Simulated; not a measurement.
# Au(100) / 5.5 Å vacuum / Pt(100): current against voltage, part 2 of 2

How does Au(100) / 5.5 Å vacuum / Pt(100) conduct as the bias rises, and where does the voltage fall?

unnamed code; plane-wave DFT, PBE, PAW files; density and current solved under bias between two reservoirs (Landauer), atoms on ideal sites.

So far. Step 2 (Under bias): The biased cycles converged, and the potential of a lead differs from one period to the next by at most 197 meV, more than the few hundredths of an eV wanted.

**4. The same junction, with changed settings: output.current_voltage.de = 0.02**

The run is repeated with changed settings as a check of sensitivity.

This step: plane-wave DFT, PBE, PAW files; density and current solved under bias between two reservoirs (Landauer), atoms on ideal sites; changed: output.current_voltage.de = 0.02.

Contents of input.yaml:

```yaml
crystal:
  lattice:
    - [2.8837582304, 0.0, 0.0]
    - [0.0, 2.8837582304, 0.0]
    - [0.0, 0.0, 65.5037624064]
  atoms:
    - { symbol: Au, position: [0.0, 0.0, 0.1068640906] }
    - { symbol: Au, position: [0.5, 0.5, 0.1379939818] }
    - { symbol: Au, position: [0.0, 0.0, 0.1691238731] }
    - { symbol: Au, position: [0.5, 0.5, 0.2002537643] }
    - { symbol: Au, position: [0.0, 0.0, 0.2313836556] }
    - { symbol: Au, position: [0.5, 0.5, 0.2625135468] }
    - { symbol: Au, position: [0.0, 0.0, 0.2936434381] }
    - { symbol: Au, position: [0.5, 0.5, 0.3247733293] }
    - { symbol: Au, position: [0.0, 0.0, 0.3559032206] }
    - { symbol: Au, position: [0.5, 0.5, 0.3870331118] }
    - { symbol: Au, position: [0.0, 0.0, 0.4181630031] }
    - { symbol: Au, position: [0.5, 0.5, 0.4492928943] }
    - { symbol: Pt, position: [0.5, 0.5, 0.5332575369] }
    - { symbol: Pt, position: [0.0, 0.0, 0.5609404887] }
    - { symbol: Pt, position: [0.5, 0.5, 0.5886234404] }
    - { symbol: Pt, position: [0.0, 0.0, 0.6163063921] }
    - { symbol: Pt, position: [0.5, 0.5, 0.6439893438] }
    - { symbol: Pt, position: [0.0, 0.0, 0.6716722956] }
    - { symbol: Pt, position: [0.5, 0.5, 0.6993552473] }
    - { symbol: Pt, position: [0.0, 0.0, 0.727038199] }
    - { symbol: Pt, position: [0.5, 0.5, 0.7547211508] }
    - { symbol: Pt, position: [0.0, 0.0, 0.7824041025] }
    - { symbol: Pt, position: [0.5, 0.5, 0.8100870542] }
    - { symbol: Pt, position: [0.0, 0.0, 0.8377700059] }
    - { symbol: Pt, position: [0.5, 0.5, 0.8654529577] }
    - { symbol: Pt, position: [0.0, 0.0, 0.8931359094] }
kpoints:
  mp_grid: { grid: [7, 7, 1] }
hamiltonian:
  xc: pbe
scf:
  occupations: { method: fermi_dirac, width: 0.1 }
  max_iter: 80
output:
  current_voltage:
    leads: [[5, 7], [18, 20]]
    bias: [0.3, -0.3, 0.6, -0.6]
    kmesh: [14, 14]
    de: 0.02
    electrode_ends: [11, 12]
  write_potential: true
  write_density: true
  volumetric_format: npy
```

Launch:

```bash
> dft run input.yaml --threads 4 --pin off --max-ram 15360MiB --backend cpu --events-out ev --progress --plain --runs-dir out
```

Numbers of over 12 decimals in the logs are rounded to 6 here.

The log of the run:

```text
[...]
Crystal: 26 atoms, lattice volume = 544.733 Å³
Basis set: ecut = 420 eV, 10583 PW (Γ)
Bands: 288, of which v1, the nominal top of the filled ones, is band 240 counted from 1 (239 counted from 0)
Symmetry: 8 space group operations
[...]
k-points: 10 of 49
[...]
SCF iter   1: F=—  HF=-333111.416932 eV  |F-HF|=—  |Δ(HF+E_count)|=         —  Δρ=1.43e-2  dr2=6.56e1  ethr=1.77e-3  ⟨swp⟩=6.8  Hψ=10923  notcnv=0  defer=156
[...]
SCF iter  10: F=-333111.003013 eV  HF=-333111.003013 eV  |F-HF|=3.46e-8  |Δ(HF+E_count)|=   4.73e-8  Δρ=1.85e-6  dr2=4.38e-8  ethr=2.08e-11  ⟨swp⟩=13.8  Hψ=12941  notcnv=0
SCF 1 converged in 10 iterations: F = -333111.003013 eV  dr2 = 4.38e-8
[...]
bias +0 V, iteration  1: dr2 3.33e-1 eV, mean Fermi level 15.5028 eV
bias +0 V, iteration  2: dr2 1.39e-2 eV, mean Fermi level 15.5041 eV
bias +0 V, iteration  3: dr2 2.10e-3 eV, mean Fermi level 15.5061 eV
bias +0 V, iteration  4: dr2 1.15e-4 eV, mean Fermi level 15.5062 eV
bias +0 V, iteration  5: dr2 2.83e-5 eV, mean Fermi level 15.5063 eV
bias +0 V, iteration  6: dr2 6.54e-6 eV, mean Fermi level 15.5063 eV
bias +0 V, iteration  7: dr2 3.12e-7 eV, mean Fermi level 15.5063 eV
bias +0 V, iteration  8: dr2 5.63e-8 eV, mean Fermi level 15.5063 eV
bias +0.3 V, iteration  1: dr2 4.22e1 eV, mean Fermi level 15.6186 eV
bias +0.3 V, iteration  2: dr2 9.92e0 eV, mean Fermi level 15.5587 eV
bias +0.3 V, iteration  3: dr2 9.28e-2 eV, mean Fermi level 15.5050 eV
bias +0.3 V, iteration  4: dr2 4.67e-3 eV, mean Fermi level 15.5086 eV
bias +0.3 V, iteration  5: dr2 2.18e-6 eV, mean Fermi level 15.5096 eV
bias +0.3 V, iteration  6: dr2 2.99e-6 eV, mean Fermi level 15.5097 eV
bias +0.3 V, iteration  7: dr2 1.30e-6 eV, mean Fermi level 15.5097 eV
bias +0.3 V, iteration  8: dr2 4.37e-7 eV, mean Fermi level 15.5097 eV
bias +0.3 V, iteration  9: dr2 1.17e-7 eV, mean Fermi level 15.5097 eV
bias +0.3 V, iteration 10: dr2 2.74e-9 eV, mean Fermi level 15.5097 eV
bias -0.3 V, iteration  1: dr2 1.82e-4 eV, mean Fermi level 15.5030 eV
bias -0.3 V, iteration  2: dr2 5.44e-6 eV, mean Fermi level 15.5030 eV
bias -0.3 V, iteration  3: dr2 1.34e-6 eV, mean Fermi level 15.5029 eV
bias -0.3 V, iteration  4: dr2 2.47e-6 eV, mean Fermi level 15.5030 eV
bias -0.3 V, iteration  5: dr2 2.39e-7 eV, mean Fermi level 15.5029 eV
bias -0.3 V, iteration  6: dr2 1.27e-8 eV, mean Fermi level 15.5029 eV
bias +0.6 V, iteration  1: dr2 5.50e-4 eV, mean Fermi level 15.5131 eV
bias +0.6 V, iteration  2: dr2 3.57e-5 eV, mean Fermi level 15.5130 eV
bias +0.6 V, iteration  3: dr2 7.04e-6 eV, mean Fermi level 15.5137 eV
bias +0.6 V, iteration  4: dr2 1.13e-6 eV, mean Fermi level 15.5135 eV
bias +0.6 V, iteration  5: dr2 7.39e-8 eV, mean Fermi level 15.5136 eV
bias -0.6 V, iteration  1: dr2 1.16e-3 eV, mean Fermi level 15.4992 eV
bias -0.6 V, iteration  2: dr2 1.29e-4 eV, mean Fermi level 15.4993 eV
bias -0.6 V, iteration  3: dr2 1.09e-5 eV, mean Fermi level 15.4993 eV
bias -0.6 V, iteration  4: dr2 1.04e-6 eV, mean Fermi level 15.4994 eV
bias -0.6 V, iteration  5: dr2 5.31e-8 eV, mean Fermi level 15.4994 eV
transmission: 148 of 1476 steps passed
transmission: 300 of 1476 steps passed
[...]
transmission: 1512 of 1512 steps passed
[...]
SCF converged after 10 iterations
Free energy (F): -333111.003013 eV
[...]
Internal energy: -333110.261217 eV  (E = F + TS)
E sigma→0 (E₀):  -333110.632115 eV
Entropy (-TS):   -0.741797 eV (-28.531 meV/atom)
Fermi energy:    15.494254 eV
[...]
--- Band table (eV; the first three rows and the last of 10) ---
  k-point 0: bands = [... 236 lower, 14.4747, 14.4944, 14.5191, 14.5191, 14.7683, 15.0152, 15.0152, 15.0228, ... 44 higher]
  k-point 1: bands = [... 236 lower, 14.3987, 14.4272, 14.5254, 14.5996, 14.6821, 14.7583, 14.7872, 15.0379, ... 44 higher]
  k-point 2: bands = [... 236 lower, 14.6774, 14.7399, 14.8615, 14.9487, 14.9580, 15.2100, 15.2759, 15.4913, ... 44 higher]
  k-point 9: bands = [... 236 lower, 16.2534, 16.8108, 17.1471, 17.5284, 17.6320, 18.0622, 18.1869, 18.2053, ... 44 higher]
--- Current–voltage curve ---
[...]
electrodes : end at 29.43 and 34.93 Å
  density    : 302 bands, filled at a thermal energy of 1.000e-1 eV; current at 300 K
[...]
-0.3    -3.4566e-7          -3.3050e-7           -3.4598e-7       3.0512e-9     -0.297          -4.84e-3          195.2   6
[...]
-0.6    -7.5641e-7          -7.1671e-7           -7.5367e-7      5.1893e-10     -0.593          -9.63e-3          196.7   5
  At 0 V the conductance is 1.0653e-6 S, 1.2810e13 S/m².
```

Wall time 17 min (4 threads of Arm Neoverse V2, shared host); peak memory 3.8 GiB.

Numbers from this step:

```
I/V at the lowest positive bias, per cell : 0.01290 G₀
```

Cell area 8.316 Å². Table of current through one cell, I by bias:

| bias (V) | current through one cell, I (μA) |
| --- | --- |
| -0.600 | -0.756 |
| -0.300 | -0.346 |
| 0.000 | 0 |
| 0.300 | 0.300 |
| 0.600 | 0.575 |

Curves for up to five of the biases; the window between the two Fermi levels is ±V/2. The transmission per spin, zone mean by energy, zero at the mean Fermi level; read off at these points:

| energy (eV) | 0 V | 0.3 V | -0.3 V | 0.6 V | -0.6 V |
| --- | --- | --- | --- | --- | --- |
| -0.560 | - | - | - | 0.0107 | 0.0166 |
| -0.500 | - | - | - | 0.0113 | 0.0261 |
| -0.440 | - | - | - | 0.0130 | 0.0141 |
| -0.400 | - | 0.0120 | 0.0148 | 0.0120 | 0.0209 |
| -0.340 | - | 0.0124 | 0.0147 | 0.0114 | 0.0154 |
| -0.280 | - | 0.0115 | 0.0147 | 0.0119 | 0.0165 |
| -0.220 | 0.0131 | 0.0128 | 0.0145 | 0.0120 | 0.0159 |
| -0.160 | 0.0141 | 0.0125 | 0.0143 | 0.0119 | 0.0158 |
| -0.140 | 0.0155 | 0.0127 | 0.0141 | 0.0119 | 0.0161 |
| -0.120 | 0.0134 | 0.0129 | 0.0141 | 0.0117 | 0.0163 |
| -0.080 | 0.0143 | 0.0129 | 0.0142 | 0.0116 | 0.0159 |
| -0.060 | 0.0134 | 0.0129 | 0.0144 | 0.0116 | 0.0160 |
| 0.000 | 0.0137 | 0.0128 | 0.0160 | 0.0121 | 0.0154 |
| 0.060 | 0.0141 | 0.0144 | 0.0158 | 0.0124 | 0.0156 |
| 0.120 | 0.0143 | 0.0130 | 0.0146 | 0.0126 | 0.0164 |
| 0.160 | 0.0140 | 0.0132 | 0.0151 | 0.0128 | 0.0193 |
| 0.200 | 0.0146 | 0.0135 | 0.0155 | 0.0131 | 0.0169 |
| 0.220 | 0.0130 | 0.0136 | 0.0153 | 0.0132 | 0.0170 |
| 0.280 | - | 0.0138 | 0.0154 | 0.0136 | 0.0162 |
| 0.340 | - | 0.0142 | 0.0153 | 0.0140 | 0.0171 |
| 0.400 | - | 0.0146 | 0.0154 | 0.0145 | 0.0169 |
| 0.440 | - | - | - | 0.0148 | 0.0169 |
| 0.500 | - | - | - | 0.0153 | 0.0179 |
| 0.560 | - | - | - | 0.0157 | 0.0172 |

Table of open channels of the leads at 0 V, zone mean by energy, zero at the Fermi level:

| energy (eV) | channels left | channels right |
| --- | --- | --- |
| -0.260 | 0.862 | 2.61 |
| -0.240 | 0.862 | 2.59 |
| -0.220 | 0.862 | 2.55 |
| -0.180 | 0.883 | 2.53 |
| -0.160 | 0.903 | 2.49 |
| -0.140 | 0.903 | 2.49 |
| -0.120 | 0.903 | 2.38 |
| -0.080 | 0.903 | 2.21 |
| -0.060 | 0.903 | 2.09 |
| -0.040 | 0.903 | 2.01 |
| -0.020 | 0.923 | 2.04 |
| 0.000 | 0.944 | 1.87 |
| 0.020 | 0.944 | 1.87 |
| 0.040 | 0.944 | 1.87 |
| 0.060 | 0.944 | 1.84 |
| 0.080 | 0.944 | 1.90 |
| 0.120 | 0.944 | 1.78 |
| 0.140 | 0.944 | 1.78 |
| 0.160 | 0.944 | 1.78 |
| 0.180 | 0.944 | 1.70 |
| 0.220 | 0.944 | 1.62 |
| 0.240 | 0.944 | 1.62 |
| 0.260 | 0.944 | 1.58 |

Hartree potential energy less that at 0 V, planar mean against z:

| z (Å) | 0.3 V (eV) | -0.3 V (eV) | 0.6 V (eV) | -0.6 V (eV) |
| --- | --- | --- | --- | --- |
| 0.0 | 0.00369 | -0.00505 | 0.00444 | -0.0096 |
| 2.5 | 0.0711 | -0.0744 | 0.140 | -0.148 |
| 5.0 | 0.136 | -0.140 | 0.272 | -0.277 |
| 7.5 | 0.153 | -0.152 | 0.305 | -0.305 |
| 10.0 | 0.153 | -0.152 | 0.307 | -0.305 |
| 12.5 | 0.153 | -0.153 | 0.307 | -0.307 |
| 15.0 | 0.153 | -0.153 | 0.306 | -0.306 |
| 17.5 | 0.152 | -0.151 | 0.304 | -0.302 |
| 20.0 | 0.151 | -0.150 | 0.303 | -0.302 |
| 22.5 | 0.151 | -0.151 | 0.303 | -0.301 |
| 25.0 | 0.152 | -0.152 | 0.304 | -0.303 |
| 27.5 | 0.150 | -0.150 | 0.300 | -0.299 |
| 30.0 | 0.149 | -0.148 | 0.298 | -0.296 |
| 32.5 | -0.0375 | 0.0395 | -0.0729 | 0.0809 |
| 35.0 | -0.146 | 0.146 | -0.292 | 0.291 |
| 37.5 | -0.146 | 0.146 | -0.292 | 0.292 |
| 40.0 | -0.146 | 0.146 | -0.292 | 0.292 |
| 42.5 | -0.146 | 0.146 | -0.292 | 0.292 |
| 45.0 | -0.146 | 0.146 | -0.291 | 0.290 |
| 47.5 | -0.146 | 0.146 | -0.292 | 0.292 |
| 50.0 | -0.146 | 0.146 | -0.292 | 0.292 |
| 52.5 | -0.147 | 0.147 | -0.293 | 0.293 |
| 55.0 | -0.147 | 0.147 | -0.293 | 0.293 |
| 57.5 | -0.147 | 0.146 | -0.292 | 0.292 |
| 60.0 | -0.139 | 0.141 | -0.280 | 0.281 |
| 62.5 | -0.0774 | 0.0784 | -0.159 | 0.157 |
| 65.0 | -0.00992 | 0.00895 | -0.0229 | 0.0183 |

The conductance at 0 V is unchanged within 0.05 %.

**5. Results**

```yaml
conductance_at_0_v: 1.3e13 S/m²
current_density_at_minus_0p6_v: -9.10e12 A/m²
current_density_at_minus_0p3_v: -4.16e12 A/m²
current_density_at_0p3_v: 3.61e12 A/m²
current_density_at_0p6_v: 6.92e12 A/m²
voltage_drop_at_0p6_v: 0.595 V
```

What this shows: The junction passes 6.9e12 A/m² at 0.6 V and has a conductance of 1.3e13 S/m² at 0 V. With 0.014 G0 per surface cell the junction is in the tunnelling regime. 99.2 % of the bias falls between the cuts in the two leads at 0.6 V, the rest at the reservoirs. From 0.3 to 0.6 V in size, I/V changes by a factor of 0.96 on the positive branch (near linear) and 1.1 on the negative one (near linear). At ±0.6 V the current is 1.3 times larger when the upper lead has the higher Fermi level, and the half mesh gives the same sense (1.3). The leads' potential fails to repeat by up to 197 meV, more than the few hundredths of an eV wanted. On every other k-point the current differs by up to 5.3 % (at -0.6 V), a sign, though no proof, that the mesh serves. Spin-orbit coupling is left out, which matters for Au and Pt. Pt(100) is stretched by 4.0 % in plane to fit Au(100), at its own atomic volume.

[Logs are printed without paths, hosts, clocks, repeated set-up lines and the standing remarks that a program may print on its own settings, such as how far it seeks lower states.]

[Hosts, paths, dates, database ids (printed as entryN), source tags and the programs' standing remarks are cut or masked in the printed files.]
